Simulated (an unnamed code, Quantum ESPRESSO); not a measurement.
# Work function of W(100), 7 layers, part 3 of 6

Wanted: work functions and the surface dipole of W(100), 7 layers at several levels, with their cost.

Quantum ESPRESSO 7.5; plane-wave DFT, PBE, GBRV ultrasoft pseudopotentials; geometry and cross-check by the unnamed code with PAW datasets.

So far. Step 4 (Electrostatic potential): The vacuum is flat to 1.1 meV/Å, so its level is well defined. Inside the slab the curve depends on the local part of the pseudopotentials; only the vacuum level has a meaning of its own. Step 5 (Macroscopic average): Where the running mean is not flat inside, average.x's window, rounded to the grid, doesn't match the spacings there.

### Step 6. Valence density

plot_num = 0 writes the valence density.

rho.in

```
&inputpp
  prefix = 'scf'
  outdir = './out'
  filplot = 'rho.dat'
  plot_num = 0
/
```

On the command line:

```sh
> OMP_NUM_THREADS=1 mpirun -n 4 pp.x -in rho.in > rho.out
```

The program printed:

```text
[banner, memory and clock lines left out]
Program POST-PROC v.7.5 starts

          URL

     ./out/scf.save/

     IMPORTANT: XC functional enforced from input :
     Exchange-correlation= PBE
                           (   1   4   3   4   0   0   0)
     Any further DFT definition will be discarded
     Please, verify this is what you really want

     negative rho (up, down):  4.606E-01 0.000E+00

     Calling punch_plot, plot_num =   0
     Writing data to file  rho.dat
     Message from routine chdens:
     namelist plot not found or invalid, exiting
```

This step gave:

* electrons by integration: 98.00 e

The valence density, planar mean oscillates, so the rows of the table below give means over windows of 0.5 Å about each position, cut where the curve ends. Its maxima inside the range that stand out by 2 % of the span (Å: e/Å³): 8.38: 1.09, 9.29: 1.11, 9.74: 1.08, 10.98: 1.06, 11.44: 1.07, 12.46: 1.07, 13.02: 1.07, 14.04: 1.07, 14.50: 1.06, 15.74: 1.08, 16.19: 1.11, 17.10: 1.09. Its minima: 8.83: 0.725, 9.51: 1.03, 10.31: 0.515, 11.21: 1.03, 12.00: 0.572, 12.80: 1.03, 13.48: 0.572, 14.27: 1.03, 15.17: 0.515, 15.97: 1.03, 16.65: 0.725.

Mean over planes. Table of valence density, planar mean by z; means over each step:

| z (Å) | valence density, planar mean (e/Å³) |
| --- | --- |
| 3.5 | 5.3e-5 |
| 4.0 | 1.6e-4 |
| 4.5 | 4.5e-4 |
| 5.0 | 0.00134 |
| 5.5 | 0.00396 |
| 6.0 | 0.0118 |
| 6.5 | 0.0353 |
| 7.0 | 0.119 |
| 7.5 | 0.567 |
| 8.0 | 1.02 |
| 8.5 | 0.958 |
| 9.0 | 0.892 |
| 9.5 | 1.06 |
| 10.0 | 0.837 |
| 10.5 | 0.654 |
| 11.0 | 1.04 |
| 11.5 | 0.963 |
| 12.0 | 0.653 |
| 12.5 | 1.02 |
| 13.0 | 1.01 |
| 13.5 | 0.647 |
| 14.0 | 0.975 |
| 14.5 | 1.03 |
| 15.0 | 0.641 |
| 15.5 | 0.857 |
| 16.0 | 1.06 |
| 16.5 | 0.878 |
| 17.0 | 0.971 |
| 17.5 | 1.02 |
| 18.0 | 0.537 |
| 18.5 | 0.113 |
| 19.0 | 0.0339 |
| 19.5 | 0.0112 |
| 20.0 | 0.00380 |
| 20.5 | 0.00128 |
| 21.0 | 4.4e-4 |
| 21.5 | 1.5e-4 |
| 22.0 | 5.0e-5 |

Valence density in the ca plane at fractional y = 0.000, with atoms of W within 0.2 Å of it. It is the smooth field of the valence electrons, not physical close to the nuclei.

Ten even steps from '0' (-1.2 e/Å³) to '9' (5.0 e/Å³), each cell a mean:
```
22279883222497952222597942223788832211111111
12235642222346532222356432222465322111111111
12222222222222222222222222222222222111111111
12222222222222222222222222222222222111111111
12222222222222222222222222222222222111111111
12223332222233322222233322222333222111111111
22259963222379842222489732223699622211111111
22384294222590862222680852223934932211111111
```
Columns run along c (16.0 Å, from fractional 0.25 to 0.88 of the cell), rows up along a (3.2 Å). Atoms in or near the plane, at fractional coordinates: W at (0.32, 0.00), W at (0.44, 0.00), W at (0.56, 0.00), W at (0.68, 0.00).

The density integrates to 98.000 electrons, as the 98 of the input ask.

### Step 7. Projections on atomic orbitals

projwfc.x splits the states by atom and orbital; the spilling says how much the atomic basis misses.

pdos.in

```
&projwfc
  prefix = 'scf'
  outdir = './out'
  filpdos = 'pdos'
  Emin = -0.42
  Emax = 11.58
  DeltaE = 0.1
  ngauss = 0
  degauss = 0.01
/
```

On the command line:

```sh
> OMP_NUM_THREADS=1 mpirun -n 4 projwfc.x -in pdos.in > pdos.out
```

The program printed:

```text
[banner, memory and clock lines left out]
Program PROJWFC v.7.5 starts

          URL

     ./out/scf.save/

     IMPORTANT: XC functional enforced from input :
     Exchange-correlation= PBE
                           (   1   4   3   4   0   0   0)
     Any further DFT definition will be discarded
     Please, verify this is what you really want

     negative rho (up, down):  4.606E-01 0.000E+00

     Gaussian broadening (read from input): ngauss,degauss=   0    0.010000

     Calling projwave ....
     one sub-group per band group will be used

     linear algebra parallelized on   4 procs

  Problem Sizes
  natomwfc =           91
  nx       =           46
  nbnd     =           59
  nkstot   =           15
  npwx     =         1925
  nkb      =          182

     Atomic states used for projection
     (read from pseudopotential files):

     state #   1: atom   1 (W  ), wfc  1 (l=0 m= 1)
     state #   2: atom   1 (W  ), wfc  2 (l=1 m= 1)
     state #   3: atom   1 (W  ), wfc  2 (l=1 m= 2)
     state #   4: atom   1 (W  ), wfc  2 (l=1 m= 3)
     state #   5: atom   1 (W  ), wfc  3 (l=2 m= 1)
     state #   6: atom   1 (W  ), wfc  3 (l=2 m= 2)
     state #   7: atom   1 (W  ), wfc  3 (l=2 m= 3)
     state #   8: atom   1 (W  ), wfc  3 (l=2 m= 4)
     state #   9: atom   1 (W  ), wfc  3 (l=2 m= 5)
     state #  10: atom   1 (W  ), wfc  4 (l=0 m= 1)
     state #  11: atom   1 (W  ), wfc  5 (l=1 m= 1)
     state #  12: atom   1 (W  ), wfc  5 (l=1 m= 2)
     state #  13: atom   1 (W  ), wfc  5 (l=1 m= 3)
     state #  14: atom   2 (W  ), wfc  1 (l=0 m= 1)
     state #  15: atom   2 (W  ), wfc  2 (l=1 m= 1)
     state #  16: atom   2 (W  ), wfc  2 (l=1 m= 2)
     state #  17: atom   2 (W  ), wfc  2 (l=1 m= 3)
     state #  18: atom   2 (W  ), wfc  3 (l=2 m= 1)
     state #  19: atom   2 (W  ), wfc  3 (l=2 m= 2)
     state #  20: atom   2 (W  ), wfc  3 (l=2 m= 3)
     state #  21: atom   2 (W  ), wfc  3 (l=2 m= 4)
     state #  22: atom   2 (W  ), wfc  3 (l=2 m= 5)
     state #  23: atom   2 (W  ), wfc  4 (l=0 m= 1)
     state #  24: atom   2 (W  ), wfc  5 (l=1 m= 1)
     state #  25: atom   2 (W  ), wfc  5 (l=1 m= 2)
     state #  26: atom   2 (W  ), wfc  5 (l=1 m= 3)
     state #  27: atom   3 (W  ), wfc  1 (l=0 m= 1)
     state #  28: atom   3 (W  ), wfc  2 (l=1 m= 1)
     state #  29: atom   3 (W  ), wfc  2 (l=1 m= 2)
     state #  30: atom   3 (W  ), wfc  2 (l=1 m= 3)
     state #  31: atom   3 (W  ), wfc  3 (l=2 m= 1)
     state #  32: atom   3 (W  ), wfc  3 (l=2 m= 2)
     state #  33: atom   3 (W  ), wfc  3 (l=2 m= 3)
     state #  34: atom   3 (W  ), wfc  3 (l=2 m= 4)
     state #  35: atom   3 (W  ), wfc  3 (l=2 m= 5)
     state #  36: atom   3 (W  ), wfc  4 (l=0 m= 1)
     state #  37: atom   3 (W  ), wfc  5 (l=1 m= 1)
     state #  38: atom   3 (W  ), wfc  5 (l=1 m= 2)
     state #  39: atom   3 (W  ), wfc  5 (l=1 m= 3)
     state #  40: atom   4 (W  ), wfc  1 (l=0 m= 1)
     state #  41: atom   4 (W  ), wfc  2 (l=1 m= 1)
     state #  42: atom   4 (W  ), wfc  2 (l=1 m= 2)
     state #  43: atom   4 (W  ), wfc  2 (l=1 m= 3)
     state #  44: atom   4 (W  ), wfc  3 (l=2 m= 1)
     state #  45: atom   4 (W  ), wfc  3 (l=2 m= 2)
     state #  46: atom   4 (W  ), wfc  3 (l=2 m= 3)
     state #  47: atom   4 (W  ), wfc  3 (l=2 m= 4)
     state #  48: atom   4 (W  ), wfc  3 (l=2 m= 5)
     state #  49: atom   4 (W  ), wfc  4 (l=0 m= 1)
     state #  50: atom   4 (W  ), wfc  5 (l=1 m= 1)
     state #  51: atom   4 (W  ), wfc  5 (l=1 m= 2)
     state #  52: atom   4 (W  ), wfc  5 (l=1 m= 3)
     state #  53: atom   5 (W  ), wfc  1 (l=0 m= 1)
     state #  54: atom   5 (W  ), wfc  2 (l=1 m= 1)
     state #  55: atom   5 (W  ), wfc  2 (l=1 m= 2)
     state #  56: atom   5 (W  ), wfc  2 (l=1 m= 3)
     state #  57: atom   5 (W  ), wfc  3 (l=2 m= 1)
     state #  58: atom   5 (W  ), wfc  3 (l=2 m= 2)
     state #  59: atom   5 (W  ), wfc  3 (l=2 m= 3)
     state #  60: atom   5 (W  ), wfc  3 (l=2 m= 4)
     state #  61: atom   5 (W  ), wfc  3 (l=2 m= 5)
     state #  62: atom   5 (W  ), wfc  4 (l=0 m= 1)
     state #  63: atom   5 (W  ), wfc  5 (l=1 m= 1)
     state #  64: atom   5 (W  ), wfc  5 (l=1 m= 2)
     state #  65: atom   5 (W  ), wfc  5 (l=1 m= 3)
     state #  66: atom   6 (W  ), wfc  1 (l=0 m= 1)
     state #  67: atom   6 (W  ), wfc  2 (l=1 m= 1)
     state #  68: atom   6 (W  ), wfc  2 (l=1 m= 2)
     state #  69: atom   6 (W  ), wfc  2 (l=1 m= 3)
     state #  70: atom   6 (W  ), wfc  3 (l=2 m= 1)
     state #  71: atom   6 (W  ), wfc  3 (l=2 m= 2)
     state #  72: atom   6 (W  ), wfc  3 (l=2 m= 3)
     state #  73: atom   6 (W  ), wfc  3 (l=2 m= 4)
     state #  74: atom   6 (W  ), wfc  3 (l=2 m= 5)
     state #  75: atom   6 (W  ), wfc  4 (l=0 m= 1)
     state #  76: atom   6 (W  ), wfc  5 (l=1 m= 1)
     state #  77: atom   6 (W  ), wfc  5 (l=1 m= 2)
     state #  78: atom   6 (W  ), wfc  5 (l=1 m= 3)
     state #  79: atom   7 (W  ), wfc  1 (l=0 m= 1)
     state #  80: atom   7 (W  ), wfc  2 (l=1 m= 1)
     state #  81: atom   7 (W  ), wfc  2 (l=1 m= 2)
     state #  82: atom   7 (W  ), wfc  2 (l=1 m= 3)
     state #  83: atom   7 (W  ), wfc  3 (l=2 m= 1)
     state #  84: atom   7 (W  ), wfc  3 (l=2 m= 2)
     state #  85: atom   7 (W  ), wfc  3 (l=2 m= 3)
     state #  86: atom   7 (W  ), wfc  3 (l=2 m= 4)
     state #  87: atom   7 (W  ), wfc  3 (l=2 m= 5)
     state #  88: atom   7 (W  ), wfc  4 (l=0 m= 1)
     state #  89: atom   7 (W  ), wfc  5 (l=1 m= 1)
     state #  90: atom   7 (W  ), wfc  5 (l=1 m= 2)
     state #  91: atom   7 (W  ), wfc  5 (l=1 m= 3)

[... projections of each state ...]
Lowdin Charges:

     Atom #   1: total charge =  13.9303, s =  2.4085,
     Atom #   1: total charge =  13.9303, p =  6.7988, pz=  2.1962, px=  2.3013, py=  2.3013,
     Atom #   1: total charge =  13.9303, d =  4.7229, dz2=  0.8191, dxz=  1.0011, dyz=  1.0011, dx2-y2=  0.8364, dxy=  1.0652,
     Atom #   2: total charge =  14.0641, s =  2.3184,
     Atom #   2: total charge =  14.0641, p =  7.0657, pz=  2.3819, px=  2.3419, py=  2.3419,
     Atom #   2: total charge =  14.0641, d =  4.6800, dz2=  0.7373, dxz=  1.0903, dyz=  1.0903, dx2-y2=  0.7099, dxy=  1.0521,
     Atom #   3: total charge =  13.9564, s =  2.3028,
     Atom #   3: total charge =  13.9564, p =  7.0247, pz=  2.3406, px=  2.3420, py=  2.3420,
     Atom #   3: total charge =  13.9564, d =  4.6289, dz2=  0.7727, dxz=  1.0173, dyz=  1.0173, dx2-y2=  0.7905, dxy=  1.0311,
     Atom #   4: total charge =  14.0188, s =  2.2958,
     Atom #   4: total charge =  14.0188, p =  7.0430, pz=  2.3444, px=  2.3493, py=  2.3493,
     Atom #   4: total charge =  14.0188, d =  4.6800, dz2=  0.7563, dxz=  1.0575, dyz=  1.0575, dx2-y2=  0.7281, dxy=  1.0806,
     Atom #   5: total charge =  13.9564, s =  2.3028,
     Atom #   5: total charge =  13.9564, p =  7.0247, pz=  2.3406, px=  2.3420, py=  2.3420,
     Atom #   5: total charge =  13.9564, d =  4.6289, dz2=  0.7727, dxz=  1.0173, dyz=  1.0173, dx2-y2=  0.7905, dxy=  1.0311,
     Atom #   6: total charge =  14.0641, s =  2.3184,
     Atom #   6: total charge =  14.0641, p =  7.0657, pz=  2.3819, px=  2.3419, py=  2.3419,
     Atom #   6: total charge =  14.0641, d =  4.6800, dz2=  0.7373, dxz=  1.0903, dyz=  1.0903, dx2-y2=  0.7099, dxy=  1.0521,
     Atom #   7: total charge =  13.9303, s =  2.4085,
     Atom #   7: total charge =  13.9303, p =  6.7988, pz=  2.1962, px=  2.3013, py=  2.3013,
     Atom #   7: total charge =  13.9303, d =  4.7229, dz2=  0.8191, dxz=  1.0011, dyz=  1.0011, dx2-y2=  0.8364, dxy=  1.0652,
     Spilling Parameter:   0.0008
```

Numbers from this step:

- spilling of the projection: 8.00e-4

Projected DOS an atom over height of the atomic layer and energy from the Fermi level. Columns are the atomic layers from the bottom up.

Values in states/eV, 22 rows by 7 columns, each cell a mean:
```
1.16 0.75 0.78 0.69 0.78 0.75 1.16
1.48 0.59 0.95 0.62 0.95 0.59 1.48
1.21 0.39 0.63 0.33 0.63 0.39 1.21
1.88 0.34 0.57 0.26 0.57 0.34 1.88
2.37 0.60 0.47 0.62 0.47 0.60 2.37
1.10 0.59 0.43 0.72 0.43 0.59 1.10
0.72 0.68 0.71 0.94 0.71 0.68 0.72
1.18 1.05 1.34 1.29 1.34 1.05 1.18
1.17 1.18 1.32 1.31 1.32 1.18 1.17
1.32 1.55 1.35 1.14 1.35 1.55 1.32
1.14 1.70 1.48 1.70 1.48 1.70 1.14
0.45 0.90 0.90 0.87 0.90 0.90 0.45
0.73 1.07 0.63 0.54 0.63 1.07 0.73
0.97 1.24 1.00 0.94 1.00 1.24 0.97
0.51 0.96 1.02 0.91 1.02 0.96 0.51
0.28 0.64 0.79 0.76 0.79 0.64 0.28
0.27 0.54 0.74 0.73 0.74 0.54 0.27
0.20 0.38 0.48 0.48 0.48 0.38 0.20
0.11 0.20 0.23 0.21 0.23 0.20 0.11
0.05 0.09 0.09 0.07 0.09 0.09 0.05
0.07 0.12 0.15 0.16 0.15 0.12 0.07
0.06 0.09 0.11 0.11 0.11 0.09 0.06
```
Columns: height of the atomic layer (Å) from 8.09 to 17.4 (not evenly spaced); rows upwards: energy from the Fermi level (eV) from -8.00 to 1.50.

The atomic orbitals miss 0.1 % of the occupied states; for empty states the projections can miss much more.

[end of part 3 of 6]

[Logs are printed without paths, hosts, clocks, repeated set-up lines and the standing remarks that a program may print on its own settings, such as how far it seeks lower states.]

[Hosts, paths, dates, database ids (printed as entryN), source tags and the programs' standing remarks are cut or masked in the printed files.]

[Maps of the electrostatic potential energy from the unnamed code leave out the sawtooth potential of an applied field or a dipole correction, so their vacuum need not be flat; planar profiles and work functions include it.]
